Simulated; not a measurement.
# Phonon-limited resistivity of Ta2Al in the C11b ordering, part 3 of 5

Each step names its level of theory.

So far, coupling constant λ: step 6 (resistivity: q 2×2×2, k 6×6×6, scattering 8×8×8) 0.691. Also log mean phonon energy ħω_log (meV): step 6 12.

The structure was built from a prototype and need not be the compound's stable phase.

## Step 7: Electron–phonon run: q 2×2×2, k 8×8×8, scattering 12×12×12

Level of this step: DFT PBEsol, scalar-relativistic, plane waves, PAW.

The next rung changes the k mesh of the density and its response; the scattering mesh, which samples the Fermi surface.

The input, input.yaml:

```yaml
crystal:
  lattice:
    - [3.4090784622, 0.0, 0.0]
    - [0.0, 3.4090784622, 0.0]
    - [1.7045392311, 1.7045392311, 4.3955329149]
  atoms:
    - { symbol: Al, position: [0.0, 0.0, 0.0] }
    - { symbol: Ta, position: [0.6680069301, 0.6680069301, 0.6639861398] }
    - { symbol: Ta, position: [0.3319930699, 0.3319930699, 0.3360138602] }
kpoints:
  mp_grid: { grid: [8, 8, 8] }
hamiltonian:
  xc: pbesol
scf:
  occupations: { method: methfessel_paxton, width: 0.2 }
output:
  eigenvalues: true
phonons:
  method: dfpt
  qmesh: [2, 2, 2]
  temperatures: { t_max: 1000, t_step: 50 }
  qpath:
    path:
      - [[0.0, 0.0, 0.0], [0.5, 0.5, 0.5], [0.5, 0.5, 0.75], [0.5, 0.0, 0.5], [0.0, 0.0, 0.0], [0.0, 0.0, 0.5], [0.42480985, 0.0, 0.71240493]]
      - [[0.57519015, 0.0, 0.28759507], [0.0, 0.0, 0.0]]
      - [[0.5, 0.5, 0.5], [0.57519015, 0.42480985, 0.5]]
      - [[0.42480985, 0.42480985, 0.92480985], [0.0, 0.0, 0.5]]
    npoints: 10
  electrical_resistivity:
    mesh: [12, 12, 12]
    temperatures: [20.0, 50.0, 77.0, 100.0, 150.0, 200.0, 300.0, 400.0, 600.0, 800.0]
```

Command:

```sh
$ dft run input.yaml --threads 4 --pin off --max-ram 8192MiB --backend cpu --events-out ev --progress --plain --runs-dir out
```

Numbers of over 12 decimals in the logs are rounded to 6 here.

Log:

```text
[...]
Crystal: 3 atoms, lattice volume = 51.084 Å³
Basis set: ecut = 420 eV, 1015 PW (Γ), exchange–correlation on 72×72×72 points (8 copies of the dense FFT grid, shifted against one another)
Bands: 19, of which v1, the nominal top of the filled ones, is band 15 counted from 1 (14 counted from 0)
Symmetry: 16 space group operations
k-points: 59 of 512
[...]
400.00      5.9148e1              no      6.0144e1      6.0144e1      5.7156e1        6.1367e1          6.0473e1
    600.00      8.8939e1              no      9.0518e1      9.0518e1      8.5781e1        9.2640e1          9.0902e1
    800.00      1.1674e2              no      1.1905e2      1.1905e2      1.1212e2        1.2232e2          1.1927e2
[...]
vibrations of 8 cells: unjudged by the run; compare a larger repeat
[...]
[key lines of the parts left out:]
SCF converged after 8 iterations
Free energy (F): -20137.874403 eV
Fermi energy:    15.560816 eV
```

Wall time 1.9 min (4 threads of Arm Neoverse V1, shared host); peak memory 1.1 GiB.

This step gave:

```
zero point energy                                 : 0.09841 eV/cell
highest frequency, solved or plainly interpolated : 312.4 cm⁻¹
Debye temperature (second moment)                 : 365 K
resistivity at 300 K                              : 43.57 μΩ cm, mean of the axes
coupling constant λ                               : 0.6208
density of states at the Fermi level              : 1.413 states/eV a spin and cell
log mean phonon energy ħω_log                     : 12.65 meV
transport coupling constant λ_tr                  : 0.6442, 0.6442, 0.6434 (xx, yy, zz)
Drude plasma energy                               : 4.153, 4.153, 4.288 eV (xx, yy, zz)
resistivity times mean free path                  : 11.11, 11.11, 9.564 × 10⁻¹⁶ Ω m² (xx, yy, zz)
second-moment phonon energy ħω₂                   : 16 meV, from the broadened α²F curve
```

Resistivity, by row:

```
T (K)  ρ_xx (μΩ cm)    ρ_yy    ρ_zz  ρ by Ziman's lowest order, mean  ρ by relaxation times, mean  within 2 % of the coarser mesh
   20        0.1391  0.1391  0.1623                           0.2395                       0.1716                              no
   50         2.925   2.925   2.997                            3.489                         3.13                              no
   77          7.28    7.28   7.132                            7.855                        7.512                              no
  100         11.22   11.22   10.83                            11.75                        11.44                              no
  150         19.72   19.72   18.82                            20.23                        19.93                              no
  200         28.04   28.04   26.69                            28.64                        28.26                              no
  300          44.3    44.3   42.12                            45.18                        44.57                              no
  400         60.14   60.14   57.16                            61.37                        60.47                              no
  600         90.52   90.52   85.78                            92.64                         90.9                              no
  800         119.1   119.1   112.1                            122.3                        119.3                              no
```

By its own test the run is not converged in the mesh. λ = 0.621 and 43.6 μΩ cm at 300 K, against 0.691 and 43 in the run with q 2×2×2, k 6×6×6, scattering 8×8×8 (-10.2 % and +1.3 %). The run's own test puts 12 % between its two finest meshes on the component of the resistivity at 300 K that moves most, more than that change. By the run's own test λ moves by 12 % between its two finest scattering meshes.

## Step 8: Coupling and resistivity, another input

The zone centre alone is the cheapest phonon mesh there is.

Changes to input.yaml since step 7:

```diff
@@ -10,3 +10,3 @@
 kpoints:
-  mp_grid: { grid: [8, 8, 8] }
+  mp_grid: { grid: [6, 6, 6] }
 hamiltonian:
@@ -15,2 +15,3 @@
   occupations: { method: methfessel_paxton, width: 0.2 }
+  max_iter: 50
 output:
@@ -19,3 +20,3 @@
   method: dfpt
-  qmesh: [2, 2, 2]
+  qmesh: [1, 1, 1]
   temperatures: { t_max: 1000, t_step: 50 }
@@ -29,3 +30,4 @@
   electrical_resistivity:
-    mesh: [12, 12, 12]
+    mesh: [8, 8, 8]
     temperatures: [20.0, 50.0, 77.0, 100.0, 150.0, 200.0, 300.0, 400.0, 600.0, 800.0]
+  electron_occupations: "off"
```

Log:

```text
zone centre: on kpoints.mp_grid the ground state, and the responses unless they are solved on pairs of k-points, stand on 46 of the mesh's 216 k-points, reduced under 4 symmetry operations, with k and −k counted as one. Each operation leaves every solved displacement unchanged or reverses it
[...]
Crystal: 3 atoms, lattice volume = 51.084 Å³
Basis set: ecut = 420 eV, 1015 PW (Γ), exchange–correlation on 72×72×72 points (8 copies of the dense FFT grid, shifted against one another)
Bands: 19, of which v1, the nominal top of the filled ones, is band 15 counted from 1 (14 counted from 0)
Symmetry: 16 space group operations
k-points: 46 of 216 (irreducible under 4 space group operations, time reversal used)
[...]
SCF iter   1: F=—  HF=-20137.879055 eV  |F-HF|=—  |Δ(HF+E_count)|=         —  Δρ=4.68e-3  dr2=8.13e-3  ethr=1.77e-3  ⟨swp⟩=5.1  Hψ=4013  notcnv=0
[...]
SCF iter   8: F=-20137.877191 eV  HF=-20137.877191 eV  |F-HF|=7.28e-12  |Δ(HF+E_count)|=    0.00e0  S|Δr|=    0.00e0  Δρ=4.75e-8  dr2=8.03e-13  ethr=1.00e-12  ⟨swp⟩=5.9  Hψ=3548  notcnv=0
SCF 1 converged in 8 iterations: F = -20137.877191 eV  dr2 = 8.03e-13
[...]
DFPT response loops at Γ: preconditioner auto → Kerker (q_TF=auto, 2.483 Å⁻¹) (partly filled bands, converged f_vac=0.000); β = 1.00, the filter's whole step (`scf.mixing.beta` (0.50) is not read by the response loops under this deck's `scf.mixing.preconditioner`; to damp them name `kerker` or `kerker_dos`, under which they read `scf.mixing.beta`, and type it under 1.00, their step now; both keys bind the ground state too); Broyden in place of MSR1
k-points: 30 of 216
SCF iter   1: F=—  HF=-20137.878989 eV  |F-HF|=—  |Δ(HF+E_count)|=         —  Δρ=4.68e-3  dr2=8.11e-3  ethr=1.77e-3  ⟨swp⟩=5.0  Hψ=2640  notcnv=0
[...]
SCF iter   8: F=-20137.877191 eV  HF=-20137.877191 eV  |F-HF|=3.64e-12  |Δ(HF+E_count)|=  1.09e-11  S|Δr|=    0.00e0  Δρ=4.27e-8  dr2=7.70e-13  ethr=1.00e-12  ⟨swp⟩=3.0  Hψ=1215  notcnv=0
SCF 2 converged in 8 iterations: F = -20137.877191 eV  dr2 = 7.70e-13
[...]
SCF converged after 8 iterations
[...]
Free energy (F): -20137.877191 eV
[...]
Internal energy: -20137.869428 eV  (E = F + TS)
E sigma→0 (E₀):  -20137.875250 eV
Entropy (-TS):   -0.007763 eV (-2.588 meV/atom)
Fermi energy:    15.582590 eV
[...]
--- Band table (eV; the first three rows and the last of 46) ---
  k-point 0: bands = [... 11 lower, 14.5539, 15.7479, 15.7479, 15.8191, 16.1264, 17.0819, 17.0819, 19.4621]
  k-point 1: bands = [... 11 lower, 14.1852, 15.6793, 15.6793, 16.1931, 16.2300, 17.3423, 17.3423, 20.1253]
  k-point 2: bands = [... 11 lower, 13.4461, 15.5625, 15.5625, 16.3400, 17.0675, 18.0542, 18.0542, 20.0478]
  k-point 45: bands = [... 11 lower, 12.6125, 14.9369, 15.0469, 15.7658, 17.6441, 18.7673, 18.9986, 19.4633]
--- Phonons (Γ-DFPT): 4 representative perturbations + reference, on 46 of 216 k-points (Σ response iterations 16) ---
  k mesh reduced under 4 symmetry operations, with k and −k counted as one. Each operation leaves every solved displacement unchanged or reverses it
  ASR residual: 6.970e-6 → 0.000e0 eV/Å²; symmetrization residual: 3.499e-8 eV/Å²
  ASR residual per site (eV/Å²): 6.97e-6 3.04e-6 3.04e-6
  Γ frequencies (cm⁻¹): 0.00 0.00 0.00 138.72 138.72 142.00 286.54 286.54 309.85
--- Phonons (arbitrary-q DFPT): 1 irreducible q on the 1×1×1 mesh ---
[...]
interpolated dispersion: 94 rows × 9 modes
[...]
--- Electrical resistivity: potentials and phonons of a 1×1×1 supercell ---
[...]
at the Fermi level of each mesh (of a tensor a third of its trace):
[...]
8×8×8                     1.4827              4.4188    0.5954    0.6946          14.752
          4×4×4                     1.6752              4.0098    0.6656    0.7566          15.059
  resistivity on the deck's mesh, µΩ·cm:
[...]
20.00     5.2347e-2              no     5.4171e-2     5.4171e-2     4.8699e-2       1.0722e-1         5.7971e-2
     50.00      2.3700e0              no      2.5541e0      2.5541e0      2.0018e0        3.1095e0          2.4067e0
     77.00      6.3902e0              no      6.9046e0      6.9046e0      5.3613e0        7.3821e0          6.4186e0
    100.00      1.0003e1              no      1.0801e1      1.0801e1      8.4086e0        1.1149e1          1.0022e1
    150.00      1.7744e1              no      1.9125e1      1.9125e1      1.4983e1        1.9273e1          1.7751e1
    200.00      2.5279e1              no      2.7223e1      2.7223e1      2.1391e1        2.7253e1          2.5279e1
    300.00      3.9964e1              no      4.3009e1      4.3009e1      3.3874e1        4.2897e1          3.9952e1
    400.00      5.4298e1              no      5.8420e1      5.8420e1      4.6056e1        5.8233e1          5.4266e1
    600.00      8.2189e1              no      8.8436e1      8.8436e1      6.9695e1        8.8295e1          8.2085e1
    800.00      1.0933e2              no      1.1775e2      1.1775e2      9.2477e1        1.1774e2          1.0912e2
[...]
vibrations of 1 cell: unjudged by the run; compare a larger repeat
[...]
```

Wall time 30 s (4 threads); peak memory 0.72 GiB.

The run finished. A setting was moved off its sound value on purpose, so it serves as a test and not as the result.

The fault put into the input: one q point (q = [1, 1, 1], k = [6, 6, 6] and f = [8, 8, 8]).

The input has one q point; the first mend is to solve a q mesh of several points.

## Step 9: Relaxing tightly for phonons (PBEsol+D3(BJ), PAW)

The cell is relaxed again with the dispersion correction; in a dense metal this tests the correction and need not improve the cell.

This step: DFT PBEsol+D3(BJ), scalar-relativistic, plane waves, PAW.

The input, input.yaml:

```yaml
crystal:
  lattice:
    - [3.4083770833, 0.0, 0.0]
    - [0.0, 3.4083770833, 0.0]
    - [1.7041885416, 1.7041885416, 4.3991514951]
  atoms:
    - { symbol: Al, position: [0.0, 0.0, 0.0] }
    - { symbol: Ta, position: [0.6681881966, 0.6681881966, 0.6636236068] }
    - { symbol: Ta, position: [0.3318118034, 0.3318118034, 0.3363763932] }
kpoints:
  mp_grid: { grid: [8, 8, 8] }
hamiltonian:
  xc: pbesol
  dispersion: d3bj
scf:
  occupations: { method: methfessel_paxton, width: 0.2 }
output:
  forces: true
  stress: true
  eigenvalues: true
basis:
  ecutwfc: 350.0
relax:
  adjacent_minimum: "off"
  f_tol: 0.001
  max_steps: 60
  cell: { stress_tol: 0.01 }
```

Log:

```text
[the first part of the log is left out]
  E_vpaw       = -235.068247  (= ΣTr[D̂ρ^β])
  E_aug_tail   = 0.000659  (compensation charges beyond the density's cutoff)
  E_ewald      = -2560.841942
  E_disp       = -1.843663  (pairwise vdW)
  E_core_change = 0.446432  (= ΣΔE_core)
  E_smearing   = -0.002109  (= −TS)
  E_closure    = 0.000000  (closes the sum)
  Σ components = -20139.672869   (vs F -20139.672869, Δ=0.00e0)
--- Forces (eV/Å), atoms counted from 1 ---
  atom   1  Al    -0.00000000     0.00000000     0.00000000
  atom   2  Ta    -0.00000000    -0.00000000     0.00005935
  atom   3  Ta     0.00000000     0.00000000    -0.00005935
  max |Σ_I F_I| component: 1.73e-18 eV/Å
--- Stress (GPa, compression-positive) ---
       -0.000308      -0.000000      -0.000000
       -0.000000      -0.000308      -0.000000
       -0.000000      -0.000000       0.000638
  P = ⅓ Tr σ = 0.0000 GPa (0.000 kbar)
--- Band table (eV; the first three rows and the last of 59) ---
[...]
--- Relaxed structure (7 steps of the walk, 6 accepted, 2 SCFs on fresh bases) ---
[...]
cell:  # Å, volume = 49.4511 Å³
    - [3.373957, 0, 1.9173944380754424e-11]
    - [0, 3.373957, 1.917394692144368e-11]
    - [1.686978, 1.686978, 4.344073]
  atoms:
    - { symbol: Al, position: [0, 0, 0] }
    - { symbol: Ta, position: [0.667060, 0.667060, 0.665880] }
    - { symbol: Ta, position: [0.332940, 0.332940, 0.334120] }
```

Wall time 6.6 s (4 threads); peak memory 0.37 GiB; 23 s of CPU time.

Relaxation path:

```
step  energy less that of the first step (eV)  largest force component (eV/Å)  pressure (GPa)  volume (Å³)
   1                                   0.0000                          0.0129           -5.67        51.11
   2                                   0.1074                          0.3215           15.08        46.18
   3                                  -0.0326                          0.0498           -0.56        49.63
   4                                  -0.0335                          0.0191            0.07        49.45
   5                                  -0.0335                          0.0068            0.04        49.45
   6                                  -0.0335                          0.0002            0.00        49.46
   7                                  -0.0304                          0.0000           -0.02        49.46
   8                                  -0.0304                          0.0001            0.00        49.45
   9                                  -0.0304                          0.0001            0.00        49.45
```

The log counts 2 steps on a newly chosen plane-wave basis, not all of them marked here; energy and pressure can jump at such steps. Relaxation step 2 was tried and not accepted.

```
conventional cell, symmetrised  before  after  change
                         a (Å)   3.408  3.374  -1.0 %
                         b (Å)   3.408  3.374  -1.0 %
                         c (Å)   8.798  8.688  -1.3 %
              volume (Å³/atom)   17.04  16.48  -3.2 %
```

The relaxed structure:

```xyz
3
Lattice="3.3740 0.0000 0.0000 0.0000 3.3740 0.0000 1.6870 1.6870 4.3441" Properties=species:S:1:pos:R:3 pbc="T T T"
Al    0.0000    0.0000    0.0000
Ta    3.3740    3.3740    2.8926
Ta    1.6870    1.6870    1.4514
```

This step gave:

- pressure: 7.51e-6 GPa
- volume per atom: 16.48 Å³

The largest force is now 5.9e-5 eV/Å and the largest stress component 6.4e-4 GPa, small enough for phonons.

(Continued in part 4 of 5.)

[Logs are printed without paths, hosts, clocks, repeated set-up lines and the standing remarks that a program may print on its own settings, such as how far it seeks lower states.]

[Hosts, paths, dates, database ids (printed as entryN), source tags and the programs' standing remarks are cut or masked in the printed files.]
